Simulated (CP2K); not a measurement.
## Core excitations of aminoacetylene

Where do the core excitations of aminoacetylene lie (N K and C K edges), and which settings decide that?

Program: CP2K 2026.2. Level of theory: linear-response TDDFT with core-valence separation, all-electron GAPW. Results are calculated unless marked as measured.

Report form: the programs' logs are mostly left out.

### Step 1. Starting point

Bond lengths: C1–C2 1.199 Å, C2–N3 1.459 Å, C1–H4 1.065 Å, N3–H5 1.018 Å, N3–H6 1.018 Å. Angles: C1–C2–N3 179.9°, C2–C1–H4 179.6°, C2–N3–H5 113.9°, C2–N3–H6 113.9°, H5–N3–H6 107.9°.

### Step 2. Relaxing the start structure

The start structure is a rough guess, built from the bonding pattern.

The input, run.inp:

```
&GLOBAL
  PROJECT mol
  RUN_TYPE GEO_OPT
  PRINT_LEVEL LOW
  PREFERRED_DIAG_LIBRARY SCALAPACK
&END GLOBAL
&MOTION
  &GEO_OPT
    OPTIMIZER BFGS
    MAX_ITER 60
    MAX_FORCE 6.0E-4
    MAX_DR 6.0E-3
    RMS_DR 3.0E-3
  &END GEO_OPT
&END MOTION
&FORCE_EVAL
  &DFT
    BASIS_SET_FILE_NAME BASIS_MOLOPT_UZH
    POTENTIAL_FILE_NAME POTENTIAL_UZH
    CHARGE 0
    &MGRID
      CUTOFF 320
      REL_CUTOFF 40
    &END MGRID
    &SCF
      EPS_SCF 1.0E-6
      MAX_SCF 60
    &END SCF
    &XC
      &XC_FUNCTIONAL PBE
      &END XC_FUNCTIONAL
    &END XC
  &END DFT
  &SUBSYS
    &CELL
      ABC 12 12 12
      PERIODIC XYZ
    &END CELL
    &TOPOLOGY
      &CENTER_COORDINATES
      &END CENTER_COORDINATES
    &END TOPOLOGY
    &COORD
      C     1.444900    0.109600    0.368600
      C     0.264300    0.089200    0.163000
      N    -1.172700    0.065400   -0.086100
      H     2.492600    0.131900    0.557100
      H    -1.442200    0.466300   -0.982500
      H    -1.586900   -0.862500   -0.020100
    &END COORD
    &KIND C
      BASIS_SET TZV2P-MOLOPT-PBE-GTH-q4
      POTENTIAL GTH-PBE-q4
    &END KIND
    &KIND N
      BASIS_SET TZV2P-MOLOPT-PBE-GTH-q5
      POTENTIAL GTH-PBE-q5
    &END KIND
    &KIND H
      BASIS_SET TZV2P-MOLOPT-PBE-GTH-q1
      POTENTIAL GTH-PBE-q1
    &END KIND
  &END SUBSYS
&END FORCE_EVAL
```

Started as:

```
$ OMP_NUM_THREADS=2 cp2k.psmp -i run.inp -o run.out
```

The job ended after 2.3 min (2 threads of Arm Neoverse V1, shared host; peak memory 0.97 GiB; 3.9 min of CPU time).

The optimisation converged. Bond lengths (Å): C1–C2 1.214, C2–N3 1.354, C–H 1.068, N–H 1.018.

### Step 3. N K edge, PBEh(45%), aug-cc-pVTZ

One atom of each bonding pattern is excited: N3 (bonded to C and 2 H).

The input, run.inp:

```
&GLOBAL
  PROJECT mol
  RUN_TYPE ENERGY
  PRINT_LEVEL LOW
  PREFERRED_DIAG_LIBRARY SCALAPACK
&END GLOBAL
&FORCE_EVAL
  &DFT
    BASIS_SET_FILE_NAME EMSL_BASIS_SETS
    POTENTIAL_FILE_NAME POTENTIAL
    AUTO_BASIS RI_XAS MEDIUM
    CHARGE 0
    &MGRID
      CUTOFF 300
      REL_CUTOFF 50
      NGRIDS 5
    &END MGRID
    &QS
      METHOD GAPW
    &END QS
    &POISSON
      PERIODIC NONE
      PSOLVER WAVELET
    &END POISSON
    &SCF
      SCF_GUESS ATOMIC
      EPS_SCF 1.0E-07
      MAX_SCF 60
    &END SCF
    &XC
      &XC_FUNCTIONAL
        &HYB_GGA_XC_PBEH
          _BETA 0.45
        &END HYB_GGA_XC_PBEH
      &END XC_FUNCTIONAL
      &HF
        FRACTION 0.45
        &MEMORY
          MAX_MEMORY 4800
        &END MEMORY
      &END HF
    &END XC
    &XAS_TDP
      &DONOR_STATES
        DEFINE_EXCITED BY_INDEX
        ATOM_LIST 3
        STATE_TYPES 1s
        N_SEARCH 3
        LOCALIZE
      &END DONOR_STATES
      TAMM_DANCOFF T
      N_EXCITED 30
      GRID N 150 200
      &KERNEL
        RI_REGION 3
        &XC_FUNCTIONAL
          &HYB_GGA_XC_PBEH
            _BETA 0.45
          &END HYB_GGA_XC_PBEH
        &END XC_FUNCTIONAL
        &EXACT_EXCHANGE
          FRACTION 0.45
        &END EXACT_EXCHANGE
      &END KERNEL
    &END XAS_TDP
    &LOCALIZE
    &END LOCALIZE
  &END DFT
  &SUBSYS
    &CELL
      ABC 13 13 13
      PERIODIC NONE
    &END CELL
    &TOPOLOGY
      &CENTER_COORDINATES
      &END CENTER_COORDINATES
    &END TOPOLOGY
    &COORD
      C     1.412191    0.114963    0.352210
      C     0.223967    0.051700    0.109695
      N    -1.114903    0.038168   -0.093315
      H     2.459316    0.164296    0.557559
      H    -1.422593    0.502234   -0.945440
      H    -1.557978   -0.871361    0.019291
    &END COORD
    &KIND C
      BASIS_SET aug-cc-pVTZ
      POTENTIAL ALL
    &END KIND
    &KIND N
      BASIS_SET aug-cc-pVTZ
      POTENTIAL ALL
    &END KIND
    &KIND H
      BASIS_SET aug-cc-pVTZ
      POTENTIAL ALL
    &END KIND
  &END SUBSYS
&END FORCE_EVAL
```

Elapsed: 77 s, on 2 threads; peak memory 2.4 GiB.

207 basis functions. The leading line of an atom is its first one with 35 % of the strongest within 2.5 eV of its lowest line over the strength cut. The first lines with a strength over 0.0015, states within 0.01 eV together:

```tsv
atom	energy (eV)	states	strength, one atom
N3 (bonded to C and 2 H)	398.05	1	0.0059
	398.81	1	0.0203
	399.96	1	0.0155
	400.10	1	0.0067
	400.33	1	0.0042
	400.54	1	0.0081
	401.39	1	0.0116
```

On this uncorrected scale the thresholds (GW2X ionisation energy less its shift, from the run below) lie at N3 401.1 eV; lines above them are discretised continuum.

Broadened with Gaussians of full width 0.5 eV, alike atoms added (oscillator strength per eV; rows of zeros left out):

```tsv
E (eV)	sum
397.75	0.004
398.00	0.011
398.25	0.008
398.50	0.015
398.75	0.037
399.00	0.025
399.25	0.004
399.50	0.003
399.75	0.021
400.00	0.043
400.25	0.034
400.50	0.024
400.75	0.011
401.00	0.007
401.25	0.021
401.50	0.036
401.75	0.048
402.00	0.039
402.25	0.023
402.50	0.012
402.75	0.011
403.00	0.020
403.25	0.031
403.50	0.017
403.75	0.003
404.25	0.001
404.50	0.004
404.75	0.006
405.00	0.005
405.25	0.003
405.50	0.012
405.75	0.023
406.00	0.023
406.25	0.016
406.50	0.009
406.75	0.017
407.00	0.023
407.25	0.012
407.50	0.014
407.75	0.017
408.00	0.007
```

### Step 4. GW2X correction, N K edge

Changed: GW2X switched on. The orbitals of the earlier run with this functional and basis are copied in, so most of the SCF is skipped.

Edit run.inp of step 3 so:

```diff
@@ -25,3 +25,3 @@
     &SCF
-      SCF_GUESS ATOMIC
+      SCF_GUESS RESTART
       EPS_SCF 1.0E-07
@@ -64,2 +64,4 @@
       &END KERNEL
+      &GW2X
+      &END GW2X
     &END XAS_TDP
```

Elapsed: 27 s, on 2 threads; peak memory 2.6 GiB; 47 s of CPU time.

The closing ENERGY line (-131.895 Ha) differs from the SCF total energy (-132.583 Ha); it is printed after the GW2X step and isn't used here.

Against PBEh(45%) in aug-cc-pVTZ, the leading line moves by +4.13 eV, to 402.94 eV.

```tsv
atom	GW2X shift (eV)	core ionisation energy (eV)	leading line (eV)	term value (eV)
N3	4.14	405.25	402.94	2.31
```

### Step 5. C K edge, PBEh(45%), aug-cc-pVTZ

One atom of each bonding pattern is excited: C1 (bonded to C and H) and C2 (bonded to C and N).

Edit run.inp of step 4 so:

```diff
@@ -45,4 +45,4 @@
         DEFINE_EXCITED BY_INDEX
-        ATOM_LIST 3
-        STATE_TYPES 1s
+        ATOM_LIST 1 2
+        STATE_TYPES 1s 1s
         N_SEARCH 3
@@ -52,3 +52,3 @@
       N_EXCITED 30
-      GRID N 150 200
+      GRID C 150 200
       &KERNEL
@@ -64,4 +64,2 @@
       &END KERNEL
-      &GW2X
-      &END GW2X
     &END XAS_TDP
```

Elapsed: 30 s, on 2 threads; peak memory 2.4 GiB.

207 basis functions. The leading line of an atom is its first one with 35 % of the strongest within 2.5 eV of its lowest line over the strength cut. The first lines with a strength over 0.0015, states within 0.01 eV together:

```tsv
atom	energy (eV)	states	strength, one atom
C1 (bonded to C and H)	281.34	1	0.0503
	282.56	1	0.0401
	283.80	1	0.0095
	284.51	1	0.0040
	284.71	1	0.0023
	284.89	1	0.0085
	285.38	1	0.0044
C2 (bonded to C and N)	282.61	1	0.0536
	283.17	1	0.0640
	284.20	1	0.0023
	287.69	1	0.0021
	287.99	1	0.0055
	288.37	1	0.0019
	288.52	1	0.0020
```

On this uncorrected scale the thresholds (GW2X ionisation energy less its shift, from the run below) lie at C1 285.3 and C2 286.6 eV; lines above them are discretised continuum.

Broadened with Gaussians of full width 0.5 eV, alike atoms added (oscillator strength per eV; rows of zeros left out):

```tsv
E (eV)	sum	C1	C2
280.75	0.002	0.002	0.000
281.00	0.026	0.026	0.000
281.25	0.086	0.086	0.000
281.50	0.071	0.071	0.000
281.75	0.015	0.015	0.000
282.00	0.005	0.003	0.002
282.25	0.051	0.026	0.025
282.50	0.161	0.072	0.089
282.75	0.147	0.050	0.097
283.00	0.114	0.009	0.105
283.25	0.115	0.001	0.113
283.50	0.044	0.007	0.037
283.75	0.021	0.018	0.004
284.00	0.015	0.012	0.003
284.25	0.010	0.006	0.004
284.50	0.015	0.013	0.002
284.75	0.021	0.021	0.000
285.00	0.018	0.018	0.000
285.25	0.011	0.011	0.000
285.50	0.009	0.008	0.001
285.75	0.006	0.005	0.001
286.00	0.007	0.006	0.001
286.25	0.007	0.005	0.002
286.50	0.008	0.005	0.003
286.75	0.007	0.004	0.002
287.00	0.003	0.002	0.002
287.25	0.004	0.002	0.002
287.50	0.008	0.003	0.005
287.75	0.014	0.003	0.011
288.00	0.019	0.003	0.016
288.25	0.028	0.015	0.013
288.50	0.036	0.023	0.013
288.75	0.022	0.009	0.013
289.00	0.009	0.003	0.007
289.25	0.009	0.007	0.002
289.50	0.016	0.011	0.005
289.75	0.027	0.021	0.007
290.00	0.035	0.032	0.003
290.25	0.027	0.022	0.005
290.50	0.026	0.010	0.016
290.75	0.029	0.004	0.025
291.00	0.016	0.001	0.015
291.25	0.006	0.001	0.004
291.50	0.016	0.011	0.005
291.75	0.034	0.027	0.007
292.00	0.031	0.022	0.009
```

### Step 6. GW2X correction, C K edge

Changed: GW2X switched on. The orbitals of the earlier run with this functional and basis are copied in, so most of the SCF is skipped.

Edit run.inp of step 5 so:

```diff
@@ -64,2 +64,4 @@
       &END KERNEL
+      &GW2X
+      &END GW2X
     &END XAS_TDP
```

Run time: 33 s. Hardware: 2 threads; peak memory 2.7 GiB.

The closing ENERGY line (-131.895 Ha) differs from the SCF total energy (-132.583 Ha); it is printed after the GW2X step and isn't used here.

Against PBEh(45%) in aug-cc-pVTZ, the leading lines move by +4.40 eV (C1, to 285.74) and +4.47 eV (C2, to 287.08).

```tsv
atom	GW2X shift (eV)	core ionisation energy (eV)	leading line (eV)	term value (eV)
C1	4.40	289.67	285.74	3.93
C2	4.47	291.04	287.08	3.96
```

### Step 7. Another functional, N K edge

Changed: functional from PBEh(45%) to PBEh(60%).

Edit run.inp of step 3 so:

```diff
@@ -32,3 +32,3 @@
         &HYB_GGA_XC_PBEH
-          _BETA 0.45
+          _BETA 0.60
         &END HYB_GGA_XC_PBEH
@@ -36,3 +36,3 @@
       &HF
-        FRACTION 0.45
+        FRACTION 0.6
         &MEMORY
@@ -57,3 +57,3 @@
           &HYB_GGA_XC_PBEH
-            _BETA 0.45
+            _BETA 0.60
           &END HYB_GGA_XC_PBEH
@@ -61,3 +61,3 @@
         &EXACT_EXCHANGE
-          FRACTION 0.45
+          FRACTION 0.6
         &END EXACT_EXCHANGE
```

Run time: 77 s. Hardware: 2 threads; peak memory 2.4 GiB.

Against PBEh(45%) in aug-cc-pVTZ, the leading line moves by +5.36 eV, to 404.17 eV; the strength of N3's goes from 0.0203 to 0.0349. The next line of N3 over the strength cut lies 1.39 eV higher, against 1.15.

### Step 8. Another functional, C K edge

Changed: functional from PBEh(45%) to PBE0.

Edit run.inp of step 5 so:

```diff
@@ -25,3 +25,3 @@
     &SCF
-      SCF_GUESS RESTART
+      SCF_GUESS ATOMIC
       EPS_SCF 1.0E-07
@@ -32,3 +32,2 @@
         &HYB_GGA_XC_PBEH
-          _BETA 0.45
         &END HYB_GGA_XC_PBEH
@@ -36,3 +35,3 @@
       &HF
-        FRACTION 0.45
+        FRACTION 0.25
         &MEMORY
@@ -57,3 +56,2 @@
           &HYB_GGA_XC_PBEH
-            _BETA 0.45
           &END HYB_GGA_XC_PBEH
@@ -61,3 +59,3 @@
         &EXACT_EXCHANGE
-          FRACTION 0.45
+          FRACTION 0.25
         &END EXACT_EXCHANGE
```

It took 83 s on 2 threads; peak memory 2.5 GiB; 2.4 min of CPU time.

Against PBEh(45%) in aug-cc-pVTZ, the leading lines move by -5.42 eV (C1, to 275.92) and -5.47 eV (C2, to 277.14); the strength of C1's goes from 0.0503 to 0.0344. The next line of C1 over the strength cut lies 1.00 eV higher, against 1.22.

### Step 9. GW2X on another functional, N K edge

Changed: functional from PBEh(45%) to PBEh(60%) and GW2X switched on. The orbitals of the earlier run with this functional and basis are copied in, so most of the SCF is skipped.

Edit run.inp of step 3 so:

```diff
@@ -25,3 +25,3 @@
     &SCF
-      SCF_GUESS ATOMIC
+      SCF_GUESS RESTART
       EPS_SCF 1.0E-07
@@ -32,3 +32,3 @@
         &HYB_GGA_XC_PBEH
-          _BETA 0.45
+          _BETA 0.60
         &END HYB_GGA_XC_PBEH
@@ -36,3 +36,3 @@
       &HF
-        FRACTION 0.45
+        FRACTION 0.6
         &MEMORY
@@ -57,3 +57,3 @@
           &HYB_GGA_XC_PBEH
-            _BETA 0.45
+            _BETA 0.60
           &END HYB_GGA_XC_PBEH
@@ -61,5 +61,7 @@
         &EXACT_EXCHANGE
-          FRACTION 0.45
+          FRACTION 0.6
         &END EXACT_EXCHANGE
       &END KERNEL
+      &GW2X
+      &END GW2X
     &END XAS_TDP
```

The job ended after 28 s (2 threads; peak memory 2.6 GiB; 48 s of CPU time).

The closing ENERGY line (-131.898 Ha) differs from the SCF total energy (-132.589 Ha); it is printed after the GW2X step and isn't used here.

Against PBEh(45%) in aug-cc-pVTZ, the leading line moves by +3.20 eV, to 402.01 eV. The next line of N3 over the strength cut lies 1.40 eV higher, against 1.15.

```tsv
atom	GW2X shift (eV)	core ionisation energy (eV)	leading line (eV)	term value (eV)
N3	-2.16	405.46	402.01	3.45
```

### Step 10. GW2X on another functional, C K edge

Changed: functional from PBEh(45%) to PBE0 and GW2X switched on. The orbitals of the earlier run with this functional and basis are copied in, so most of the SCF is skipped.

Edit run.inp of step 5 so:

```diff
@@ -32,3 +32,2 @@
         &HYB_GGA_XC_PBEH
-          _BETA 0.45
         &END HYB_GGA_XC_PBEH
@@ -36,3 +35,3 @@
       &HF
-        FRACTION 0.45
+        FRACTION 0.25
         &MEMORY
@@ -57,3 +56,2 @@
           &HYB_GGA_XC_PBEH
-            _BETA 0.45
           &END HYB_GGA_XC_PBEH
@@ -61,5 +59,7 @@
         &EXACT_EXCHANGE
-          FRACTION 0.45
+          FRACTION 0.25
         &END EXACT_EXCHANGE
       &END KERNEL
+      &GW2X
+      &END GW2X
     &END XAS_TDP
```

The job ended after 33 s (2 threads; peak memory 2.7 GiB; 58 s of CPU time).

The closing ENERGY line (-131.888 Ha) differs from the SCF total energy (-132.576 Ha); it is printed after the GW2X step and isn't used here.

Against PBEh(45%) in aug-cc-pVTZ, the leading lines move by +6.00 eV (C1, to 287.34) and +6.06 eV (C2, to 288.67). The next line of C1 over the strength cut lies 0.99 eV higher, against 1.22.

```tsv
atom	GW2X shift (eV)	core ionisation energy (eV)	leading line (eV)	term value (eV)
C1	11.41	289.26	287.34	1.92
C2	11.53	290.62	288.67	1.95
```

### Step 11. Another basis, N K edge

Changed: basis from aug-cc-pVTZ to 6-311G**.

Edit run.inp of step 3 so:

```diff
@@ -86,3 +86,3 @@
     &KIND C
-      BASIS_SET aug-cc-pVTZ
+      BASIS_SET 6-311G**
       POTENTIAL ALL
@@ -90,3 +90,3 @@
     &KIND N
-      BASIS_SET aug-cc-pVTZ
+      BASIS_SET 6-311G**
       POTENTIAL ALL
@@ -94,3 +94,3 @@
     &KIND H
-      BASIS_SET aug-cc-pVTZ
+      BASIS_SET 6-311G**
       POTENTIAL ALL
```

The job ended after 35 s (2 threads; peak memory 1.2 GiB; 53 s of CPU time).

For N3 the rule picks another line of the list in the two runs, so no shift is given.

```tsv
atom	energy (eV)	states	strength, one atom
N3 (bonded to C and 2 H)	398.34	1	0.0088
	398.91	1	0.0240
	400.15	1	0.0184
	400.48	1	0.0197
```

### Step 12. The N K edge level by level

```tsv
level	exact exchange (%)	N3 (eV)
PBEh(45%)	45	398.81*
PBEh(60%)	60	404.17*
PBEh(45%) + GW2X	45	402.94*
PBEh(60%) + GW2X	60	402.01*
```

Leading lines; a star marks one with a weaker line over the strength cut below it.

### Step 13. The C K edge level by level

```tsv
level	exact exchange (%)	C1 (eV)	C2 (eV)
PBE0	25	275.92	277.14
PBEh(45%)	45	281.34	282.61
PBE0 + GW2X	25	287.34	288.67
PBEh(45%) + GW2X	45	285.74	287.08
```

Leading lines.

### Step 14. What came out

| Property | Result |
| --- | --- |
| N 1s ionisation energy, PBEh(45%) + GW2X | N3 405.25 eV |
| C 1s ionisation energy, PBEh(45%) + GW2X | C1 289.67 and C2 291.04 eV |
| N K edge, leading lines, PBEh(45%) + GW2X | N3 402.94 eV |
| C K edge, leading lines, PBEh(45%) + GW2X | C1 285.74 eV and C2 287.08 eV |

**Reading.** With GW2X the ionisation energy of N3 follows the functional less (405.25 and 405.46 eV) than the term value does (2.31 and 3.45 eV). With GW2X the ionisation energy of C1 follows the functional less (289.26 and 289.67 eV) than the term value does (1.92 and 3.93 eV). At the C K edge the leading line of C1 moves from 275.9 eV (PBE0) to 281.3 eV (PBEh(45%)); with GW2X it lies at 287.3 eV (PBE0) and 285.7 eV (PBEh(45%)). At PBEh(45%) + GW2X the leading lines run from C1 (bonded to C and H) to C2 (bonded to C and N) over 1.34 eV. Lines are vertical, at one geometry, with no vibrational structure. GW2X ionisation energies and lines can be off by 1 to 2 eV either way, and a good line position may hide errors that cancel. These values hold no scalar relativity, about 0.2 eV for N 1s. Rydberg lines, and the discretised continuum above threshold, depend on the basis and the box.

[Logs are printed without paths, hosts, clocks, repeated set-up lines and the standing remarks that a program may print on its own settings, such as how far it seeks lower states.]

[Hosts, paths, dates, database ids (printed as entryN), source tags and the programs' standing remarks are cut or masked in the printed files.]
